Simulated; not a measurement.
# I on Mo(100): change of the work function, part 3 of 5

Aim: the work function of Mo(100) at several coverages of I (hollow site), and the dipole that each adsorbate carries.

Plane-wave DFT, PBE, built-in PAW (the session's first sound run).

So far, work function, upper face (eV): step 2 (the clean slab) 3.90; step 3 (21 atoms, coverage 0.25 ML, cell 2x2) 3.94.

## (4) Adsorbate added, k-mesh 5×5×1, coverage 0.5 ML

System of this step: Mo10I (I/Mo(100)). The cell holds 22 atoms: 20 Mo and 2 I. Cell: a = 6.300 Å, b = 6.300 Å, c = 26.274 Å, α = 90.0°, β = 90.0°, γ = 90.0°. Vacuum lies along c.

Another coverage, to see how the dipoles act on each other as their distance changes.

input.yaml reads:

```yaml
crystal:
  lattice:
    - [6.3, 0.0, 0.0]
    - [0.0, 6.3, 0.0]
    - [0.0, 0.0, 26.2737762491]
  atoms:
    - { symbol: Mo, position: [0.0, 0.0, 0.342546877] }
    - { symbol: Mo, position: [0.25, 0.25, 0.4024925804] }
    - { symbol: Mo, position: [0.0, 0.0, 0.4613388047] }
    - { symbol: Mo, position: [0.25, 0.25, 0.5239220615] }
    - { symbol: Mo, position: [0.0, 0.0, 0.5766817405] }
    - { symbol: Mo, position: [0.0, 0.5, 0.342546877] }
    - { symbol: Mo, position: [0.25, 0.75, 0.4024925804] }
    - { symbol: Mo, position: [0.0, 0.5, 0.4613388047] }
    - { symbol: Mo, position: [0.25, 0.75, 0.5239220615] }
    - { symbol: Mo, position: [0.0, 0.5, 0.5766817405] }
    - { symbol: Mo, position: [0.5, 0.0, 0.342546877] }
    - { symbol: Mo, position: [0.75, 0.25, 0.4024925804] }
    - { symbol: Mo, position: [0.5, 0.0, 0.4613388047] }
    - { symbol: Mo, position: [0.75, 0.25, 0.5239220615] }
    - { symbol: Mo, position: [0.5, 0.0, 0.5766817405] }
    - { symbol: Mo, position: [0.5, 0.5, 0.342546877] }
    - { symbol: Mo, position: [0.75, 0.75, 0.4024925804] }
    - { symbol: Mo, position: [0.5, 0.5, 0.4613388047] }
    - { symbol: Mo, position: [0.75, 0.75, 0.5239220615] }
    - { symbol: Mo, position: [0.5, 0.5, 0.5766817405] }
    - { symbol: I, position: [0.25, 0.25, 0.657453123] }
    - { symbol: I, position: [0.75, 0.75, 0.657453123] }
kpoints:
  mp_grid: { grid: [5, 5, 1] }
hamiltonian:
  xc: pbe
scf:
  occupations: { method: fermi_dirac, width: 0.1 }
  convergence: { dr2_threshold: 1.0e-08 }
efield:
  axis: 3
  dipole_correction: true
  ramp_position: 0.97
  ramp_width: 0.06
relax:
  f_tol: 0.02
  max_steps: 60
  constraints: [{ sites: [0, 1, 5, 6, 10, 11, 15, 16] }]
output:
  bader: true
  dos: { projected: true, e_range: [-8, 4] }
  write_potential: true
  write_density: true
  volumetric_format: npy
```

On the command line:

```console
$ dft run input.yaml --threads 4 --pin off --max-ram 12288MiB --backend cpu --events-out ev --progress --plain --runs-dir out
```

Numbers of over 12 decimals in the logs are rounded to 6 here.

Output:

```text
[...]
Crystal: 22 atoms, lattice volume = 1042.806 Å³
Basis set: ecut = 420 eV, 20435 PW (Γ), exchange–correlation on 90×90×360 points (8 copies of the dense FFT grid, shifted against one another)
Bands: 189, of which v1, the nominal top of the filled ones, is band 157 counted from 1 (156 counted from 0)
Symmetry: 16 space group operations
[...]
k-points: 6 of 25
[...]
SCF iter   1: F=—  HF=-114134.966724 eV  |F-HF|=—  |Δ(HF+E_count)|=         —  Δρ=9.02e-3  dr2=4.52e0  ethr=1.77e-3  p=0.009 e·Å  D=1.56e-3 V/Å  ΔV_dip=-0.04 eV  dr2_dipole=1.66e-1  V_vac-E_F(+/−)=3.92/3.96 eV  ⟨swp⟩=9.7  Hψ=5545  notcnv=0
[...]
SCF iter  12: F=-114134.746950 eV  HF=-114134.746950 eV  |F-HF|=2.36e-9  |Δ(HF+E_count)|=   8.00e-9  Δρ=1.85e-7  dr2=1.11e-9  ethr=3.18e-12  p=-0.036 e·Å  D=-6.22e-3 V/Å  ΔV_dip=0.16 eV  dr2_dipole=1.65e-11  V_vac-E_F(+/−)=4.17/4.00 eV  ⟨swp⟩=9.0  Hψ=6774  notcnv=0
SCF 1 converged in 12 iterations: F = -114134.746950 eV  dr2 = 1.11e-9
[...]
relax step   1: F+E_penalty+E_count = -114134.74694997 eV  Δ(F+E_penalty+E_count) = +0.000e0 eV  max|allowed force component| = 1.066e0 eV/Å  Δτ_max = 0.0000 Å  (12 SCF iters, accepted)
[...]
SCF iter  10: F=-114134.912511 eV  HF=-114134.912511 eV  |F-HF|=1.18e-9  |Δ(HF+E_count)|=   1.16e-8  Δρ=4.42e-7  dr2=5.14e-9  ethr=3.18e-12  p=-0.001 e·Å  D=-1.52e-4 V/Å  ΔV_dip=0.00 eV  dr2_dipole=2.36e-10  V_vac-E_F(+/−)=4.00/4.00 eV  ⟨swp⟩=11.8  Hψ=8246  notcnv=0
SCF 2 converged in 10 iterations: F = -114134.912511 eV  dr2 = 5.14e-9
relax step   2: F+E_penalty+E_count = -114134.91251086 eV  Δ(F+E_penalty+E_count) = -1.656e-1 eV  max|allowed force component| = 5.305e-1 eV/Å  Δτ_max = 0.1062 Å  (10 SCF iters, accepted)
SCF iter   1: F=—  HF=-114134.998891 eV  |F-HF|=—  |Δ(HF+E_count)|=         —  Δρ=2.92e-3  dr2=1.99e-1  ethr=2.34e-3  p=-0.001 e·Å  D=-1.52e-4 V/Å  ΔV_dip=0.00 eV  dr2_dipole=1.44e-2  V_vac-E_F(+/−)=4.00/4.00 eV  ⟨swp⟩=3.3  Hψ=1946  notcnv=0
[...]
SCF iter   9: F=-114134.983718 eV  HF=-114134.983718 eV  |F-HF|=4.90e-9  |Δ(HF+E_count)|=   3.63e-8  Δρ=3.44e-7  dr2=2.30e-9  ethr=3.18e-12  p=-0.002 e·Å  D=-2.79e-4 V/Å  ΔV_dip=0.01 eV  dr2_dipole=1.41e-10  V_vac-E_F(+/−)=4.00/4.00 eV  ⟨swp⟩=10.5  Hψ=7862  notcnv=0
SCF 3 converged in 9 iterations: F = -114134.983718 eV  dr2 = 2.30e-9
relax step   3: F+E_penalty+E_count = -114134.98371754 eV  Δ(F+E_penalty+E_count) = -7.121e-2 eV  max|allowed force component| = 6.420e-2 eV/Å  Δτ_max = 0.0569 Å  (9 SCF iters, accepted)
[...]
relax step   4: F+E_penalty+E_count = -114134.98541827 eV  Δ(F+E_penalty+E_count) = -1.701e-3 eV  max|allowed force component| = 2.502e-2 eV/Å  Δτ_max = 0.0270 Å  (8 SCF iters, accepted)
SCF iter   1: F=—  HF=-114134.986404 eV  |F-HF|=—  |Δ(HF+E_count)|=         —  Δρ=3.39e-4  dr2=7.42e-3  ethr=7.10e-6  p=-0.004 e·Å  D=-7.23e-4 V/Å  ΔV_dip=0.02 eV  dr2_dipole=1.83e-3  V_vac-E_F(+/−)=4.01/4.00 eV  ⟨swp⟩=2.0  Hψ=1790  notcnv=0
[...]
SCF iter   7: F=-114134.985634 eV  HF=-114134.985634 eV  |F-HF|=9.98e-9  |Δ(HF+E_count)|=   4.51e-8  Δρ=3.33e-7  dr2=2.09e-9  ethr=3.18e-12  p=-0.004 e·Å  D=-6.30e-4 V/Å  ΔV_dip=0.02 eV  dr2_dipole=3.13e-10  V_vac-E_F(+/−)=4.01/4.00 eV  ⟨swp⟩=9.3  Hψ=7404  notcnv=0
SCF 5 converged in 7 iterations: F = -114134.985634 eV  dr2 = 2.09e-9
relax step   5: F+E_penalty+E_count = -114134.98563358 eV  Δ(F+E_penalty+E_count) = -2.153e-4 eV  max|allowed force component| = 1.684e-3 eV/Å  Δτ_max = 0.0050 Å  (7 SCF iters, accepted)
[...]
SCF converged after 7 iterations
Free energy (F): -114134.985634 eV
[...]
Internal energy: -114134.164088 eV  (E = F + TS)
E sigma→0 (E₀):  -114134.574861 eV
Entropy (-TS):   -0.821546 eV (-37.343 meV/atom)
Fermi energy:    4.418171 eV
Dipole field:    D = -0.000640 V/Å  (p = -0.003690 e·Å, saw-weighted, corrected)
Work function:   Φ+ = 4.0125 eV   Φ− = 3.9957 eV
[...]
--- Forces (eV/Å), atoms counted from 1 ---
  atom   1  Mo    -0.00000000     0.00000000     1.13476396
  atom   2  Mo    -0.00000000    -0.00000000    -1.14307809
  atom   3  Mo     0.00000000    -0.00000000    -0.00102594
  atom   4  Mo    -0.00000000    -0.00000000    -0.00051067
  atom   5  Mo     0.00000000    -0.00000000    -0.00024650
  atom   6  Mo    -0.00000000    -0.00000000     1.13476396
  atom   7  Mo     0.00000000     0.00000000    -1.12415248
  atom   8  Mo     0.00000000     0.00000000    -0.00102594
  atom   9  Mo     0.00000000     0.00000000     0.00168385
  atom  10  Mo     0.00000000     0.00000000    -0.00024650
  atom  11  Mo     0.00000000    -0.00000000     1.13476396
  atom  12  Mo     0.00000000     0.00000000    -1.12415248
  atom  13  Mo     0.00000000     0.00000000    -0.00102594
  atom  14  Mo     0.00000000     0.00000000     0.00168385
  atom  15  Mo     0.00000000     0.00000000    -0.00024650
  atom  16  Mo     0.00000000     0.00000000     1.13476396
  atom  17  Mo    -0.00000000    -0.00000000    -1.14307809
  atom  18  Mo     0.00000000    -0.00000000    -0.00102594
  atom  19  Mo    -0.00000000     0.00000000    -0.00051067
  atom  20  Mo     0.00000000    -0.00000000    -0.00024650
  atom  21  I      0.00000000    -0.00000000    -0.00094308
  atom  22  I      0.00000000    -0.00000000    -0.00094308
  max |Σ_I F_I| component: 3.49e-5 eV/Å
--- Band table (eV; the first three rows and the last of 6) ---
  k-point 0: bands = [... 153 lower, 4.2548, 4.3139, 4.3594, 4.3887, 4.3887, 4.4057, 4.6430, 5.0751, ... 28 higher]
  k-point 1: bands = [... 153 lower, 4.2717, 4.3788, 4.3839, 4.4272, 4.4828, 4.5036, 4.8672, 4.8872, ... 28 higher]
  k-point 2: bands = [... 153 lower, 4.1555, 4.1908, 4.3416, 4.3590, 4.5789, 4.6954, 4.7964, 4.8259, ... 28 higher]
  k-point 5: bands = [... 153 lower, 4.0523, 4.0659, 4.2721, 4.3078, 4.3605, 4.3781, 4.4362, 4.4934, ... 28 higher]
--- Relaxed structure (5 steps of the walk, 5 accepted, 0 SCFs on fresh bases) ---
  F+E_penalty+E_count = -114134.98563358 eV   max|allowed force component| = 1.684e-3 eV/Å
  atoms:
    - { symbol: Mo, position: [0.0, 0.0, 0.342546877] }
    - { symbol: Mo, position: [0.25, 0.25, 0.4024925804] }
    - { symbol: Mo, position: [0, 0, 0.461746] }
    - { symbol: Mo, position: [0.25, 0.25, 0.521517] }
    - { symbol: Mo, position: [0, 0, 0.579258] }
    - { symbol: Mo, position: [0.0, 0.5, 0.342546877] }
    - { symbol: Mo, position: [0.25, 0.75, 0.4024925804] }
    - { symbol: Mo, position: [0, 0.5, 0.461746] }
    - { symbol: Mo, position: [0.25, 0.75, 0.523580] }
    - { symbol: Mo, position: [0, 0.5, 0.579258] }
    - { symbol: Mo, position: [0.5, 0.0, 0.342546877] }
    - { symbol: Mo, position: [0.75, 0.25, 0.4024925804] }
    - { symbol: Mo, position: [0.5, 0, 0.461746] }
    - { symbol: Mo, position: [0.75, 0.25, 0.523580] }
    - { symbol: Mo, position: [0.5, 0, 0.579258] }
    - { symbol: Mo, position: [0.5, 0.5, 0.342546877] }
    - { symbol: Mo, position: [0.75, 0.75, 0.4024925804] }
    - { symbol: Mo, position: [0.5, 0.5, 0.461746] }
    - { symbol: Mo, position: [0.75, 0.75, 0.521517] }
    - { symbol: Mo, position: [0.5, 0.5, 0.579258] }
    - { symbol: I, position: [0.25, 0.25, 0.654480] }
    - { symbol: I, position: [0.75, 0.75, 0.654480] }
--- Bader charges: 22 sites ---
  site symbol  charge [e]  shift [e]
     0     Mo     -0.0745     0.0000
     1     Mo      0.0449     0.0000
     2     Mo      0.0680     0.0000
     3     Mo      0.0306     0.0001
     4     Mo      0.1608     0.0000
     5     Mo     -0.0745     0.0000
     6     Mo      0.0297     0.0000
     7     Mo      0.0680     0.0000
     8     Mo      0.0575     0.0001
     9     Mo      0.1608     0.0000
    10     Mo     -0.0745     0.0000
    11     Mo      0.0297     0.0000
    12     Mo      0.0680     0.0000
    13     Mo      0.0575     0.0001
    14     Mo      0.1608     0.0000
    15     Mo     -0.0745     0.0000
    16     Mo      0.0449     0.0000
    17     Mo      0.0680     0.0000
    18     Mo      0.0307     0.0001
    19     Mo      0.1608     0.0000
    20      I     -0.4712     0.0000
    21      I     -0.4712     0.0000
  estimated error of the sums over rays = 1.0e-3 e
```

It took 4.1 min on 4 threads of Arm Neoverse V2, shared host; peak memory 4.2 GiB; 16 min of CPU time.

Step by step:

```
step  energy less that of the first step (eV)  largest force component (eV/Å)
   1                                   0.0000                          1.0658
   2                                  -0.1656                          0.5305
   3                                  -0.2368                          0.0642
   4                                  -0.2385                          0.0250
   5                                  -0.2387                          0.0017
```

Forces are held to the 16 operations that the run works with; a distortion that breaks them can't arise in this run.

The atoms that moved most (Å):

```
atom     dx     dy      dz  length
 I21  0.000  0.000  -0.078   0.078
 I22  0.000  0.000  -0.078   0.078
 Mo5  0.000  0.000   0.068   0.068
Mo10  0.000  0.000   0.068   0.068
Mo15  0.000  0.000   0.068   0.068
Mo20  0.000  0.000   0.068   0.068
Mo19  0.000  0.000  -0.063   0.063
 Mo4  0.000  0.000  -0.063   0.063
```

Final coordinates:

```xyz
22
Lattice="6.3000 0.0000 0.0000 0.0000 6.3000 0.0000 0.0000 0.0000 26.2738" Properties=species:S:1:pos:R:3
Mo    0.0000    0.0000    9.0000
Mo    1.5750    1.5750   10.5750
Mo    0.0000    0.0000   12.1318
Mo    1.5750    1.5750   13.7022
Mo    0.0000    0.0000   15.2193
Mo    0.0000    3.1500    9.0000
Mo    1.5750    4.7250   10.5750
Mo    0.0000    3.1500   12.1318
Mo    1.5750    4.7250   13.7564
Mo    0.0000    3.1500   15.2193
Mo    3.1500    0.0000    9.0000
Mo    4.7250    1.5750   10.5750
Mo    3.1500    0.0000   12.1318
Mo    4.7250    1.5750   13.7564
Mo    3.1500    0.0000   15.2193
Mo    3.1500    3.1500    9.0000
Mo    4.7250    4.7250   10.5750
Mo    3.1500    3.1500   12.1318
Mo    4.7250    4.7250   13.7022
Mo    3.1500    3.1500   15.2193
I     1.5750    1.5750   17.1957
I     4.7250    4.7250   17.1957
```

This step gave:

```
energy at zero smearing   : -114134.5749 eV
work function, upper face : 4.013 eV
dipole along the normal   : -0.003690 e·Å
```

The density of states has structure finer than the step of the table below, so its rows give means over 0.25 eV, whole bins alone (the curve runs from -8 to 1.8 eV). Peaks (eV: height): -4.780: 43.4, -3.430: 84.0, -3.070: 61.4, -2.680: 68.2, -0.720: 64.9, 1.050: 71.4, 1.500: 52.5.

Density of states against energy, zero at the Fermi level; means over each step:

```
energy (eV)  density of states (states/eV a cell)
      -6.75                                     0
      -6.50                                 0.472
      -6.25                                  1.46
      -6.00                                  1.49
      -5.75                                  2.59
      -5.50                                  2.48
      -5.25                                  5.86
      -5.00                                  17.0
      -4.75                                  23.1
      -4.50                                  25.8
      -4.25                                  19.3
      -4.00                                  30.3
      -3.75                                  16.9
      -3.50                                  25.0
      -3.25                                  23.5
      -3.00                                  33.1
      -2.75                                  39.2
      -2.50                                  20.8
      -2.25                                  25.9
      -2.00                                  29.4
      -1.75                                  26.8
      -1.50                                  22.8
      -1.25                                  23.5
      -1.00                                  15.8
      -0.75                                  32.3
      -0.50                                  21.9
      -0.25                                  15.2
       0.00                                  29.8
       0.25                                  16.5
       0.50                                  17.4
       0.75                                  22.3
       1.00                                  30.3
       1.25                                  26.6
       1.50                                  40.9
```

Projected DOS per atom over height of the atomic layer and energy from the Fermi level. Layers: Mo4 Mo4 Mo4 Mo4 Mo4 I2 from below.

Ten even steps from '0' (0.00 states/eV) to '9' (2.75 states/eV), each cell a mean:
```
665540
655430
424140
613140
711140
832371
422240
434341
544551
343531
476852
466410
233313
145427
134339
000128
000001
000000
000000
000000
000000
000000
```
Columns: height of the atomic layer (Å) from 9 to 17.2 (not evenly spaced); rows upwards: energy from the Fermi level (eV) from -7.96 to 1.75.

The relaxation took 5 steps and lowered the energy by 0.24 eV; the largest force on the free atoms ends at 0.0017 eV/Å.

The covered face has 4.01 eV, +0.12 eV against the clean one; the bare back face has moved by +0.01 eV, a measure of how thin the slab is.

## (5) Adsorbate added, k-mesh 10×10×1, coverage 1 ML

System of this step: Mo5I (I/Mo(100)). The cell holds 6 atoms: 5 Mo and 1 I. Cell: a = 3.150 Å, b = 3.150 Å, c = 26.274 Å, α = 90.0°, β = 90.0°, γ = 90.0°. Vacuum lies along c.

Another coverage, to see how the dipoles act on each other as their distance changes.

input.yaml, the sections that differ from step 4:

```yaml
crystal:
  lattice:
    - [3.15, 0.0, 0.0]
    - [0.0, 3.15, 0.0]
    - [0.0, 0.0, 26.2737762491]
  atoms:
    - { symbol: Mo, position: [0.0, 0.0, 0.342546877] }
    - { symbol: Mo, position: [0.5, 0.5, 0.4024925804] }
    - { symbol: Mo, position: [0.0, 0.0, 0.4613388047] }
    - { symbol: Mo, position: [0.5, 0.5, 0.5239220615] }
    - { symbol: Mo, position: [0.0, 0.0, 0.5766817405] }
    - { symbol: I, position: [0.5, 0.5, 0.657453123] }
kpoints:
  mp_grid: { grid: [10, 10, 1] }
relax:
  f_tol: 0.02
  max_steps: 60
  constraints: [{ sites: [0, 1] }]
output:
  bader: true
  write_potential: true
  write_density: true
  volumetric_format: npy
# hamiltonian, scf, efield: as in step 4
```

Output:

```text
[...]
Crystal: 6 atoms, lattice volume = 260.702 Å³
Basis set: ecut = 420 eV, 5135 PW (Γ), exchange–correlation on 48×48×360 points (8 copies of the dense FFT grid, shifted against one another)
Bands: 53, of which v1, the nominal top of the filled ones, is band 44 counted from 1 (43 counted from 0)
Symmetry: 8 space group operations
[...]
- { symbol: Mo, position: [0, 0.0, 0.584090] }
    - { symbol: I, position: [0.5, 0.5, 0.653201] }
--- Bader charges: 6 sites ---
  site symbol  charge [e]  shift [e]
     0     Mo     -0.0805     0.0000
     1     Mo      0.0526     0.0000
     2     Mo      0.0578     0.0000
     3     Mo      0.0271     0.0000
     4     Mo      0.2642     0.0001
     5      I     -0.3211     0.0001
  estimated error of the sums over rays = 5.6e-4 e
[key lines of the parts left out:]
SCF converged after 8 iterations
Free energy (F): -32289.610718 eV
Fermi energy:    5.477622 eV
Dipole field:    D = 0.015573 V/Å  (p = 0.022437 e·Å, saw-weighted, corrected)
Work function:   Φ+ = 3.5413 eV   Φ− = 3.9505 eV
```

Run time: 39 s. Hardware: 4 threads; peak memory 0.7 GiB; 2.5 min of CPU time.

Step by step:

```
step  energy less that of the first step (eV)  largest force component (eV/Å)
   1                                   0.0000                          1.6055
   2                                  -0.1103                          0.8868
   3                                  -0.1994                          0.5086
   4                                  -0.2118                          0.0855
   5                                  -0.2130                          0.0138
```

The run keeps the 8 symmetry operations that it works with, so distortions that break them were not tested.

The atoms that moved most (Å):

```
atom     dx     dy      dz  length
 Mo5  0.000  0.000   0.195   0.195
  I6  0.000  0.000  -0.112   0.112
 Mo4  0.000  0.000  -0.097   0.097
 Mo3  0.000  0.000   0.034   0.034
```

The relaxation took 5 steps and lowered the energy by 0.21 eV; the largest force on the free atoms ends at 0.014 eV/Å.

The covered face has 3.54 eV, -0.35 eV against the clean one; the bare back face has moved by -0.04 eV, a measure of how thin the slab is.

## (6) Work function against coverage

This step: plane-wave DFT, PBE, built-in PAW; work function against coverage.

The runs are now put side by side.

Numbers from this step:

```
work function of the clean face     : 3.896 eV
largest change of the work function : -0.3547 eV
```

Work function of the covered face against coverage:

```
coverage (adsorbates/nm²)  work function of the covered face (eV)
                     0.00                                    3.90
                     2.52                                    3.94
                     5.04                                    4.01
                    10.08                                    3.54
```

The dipole per adsorbate comes from the change of the cell's dipole. Coverage, by row:

```
coverage (1/nm²)  coverage (ML)  work function (eV)  change (eV)  dipole per adsorbate, positive end outwards (debye)  mean height of the added atoms over the highest substrate atom (Å)
            2.52           0.25               3.942      0.04606                                               -0.049                                                               2.068
           5.039            0.5               4.013       0.1165                                               -0.058                                                               1.976
           10.08              1               3.541      -0.3547                                                0.083                                                               1.816
```

(Continued in part 4 of 5.)

[Logs are printed without paths, hosts, clocks, repeated set-up lines and the standing remarks that a program may print on its own settings, such as how far it seeks lower states.]

[Hosts, paths, dates, database ids (printed as entryN), source tags and the programs' standing remarks are cut or masked in the printed files.]

[Maps of the electrostatic potential energy from the program leave out the sawtooth potential of an applied field or a dipole correction, so their vacuum need not be flat; planar profiles and work functions include it.]

[The density of states shown here was stored with 400 of the rows of the run's finer table, so its peaks can read low, often by over a quarter, or be missed, and its means over a window can be off by a tenth or more.]
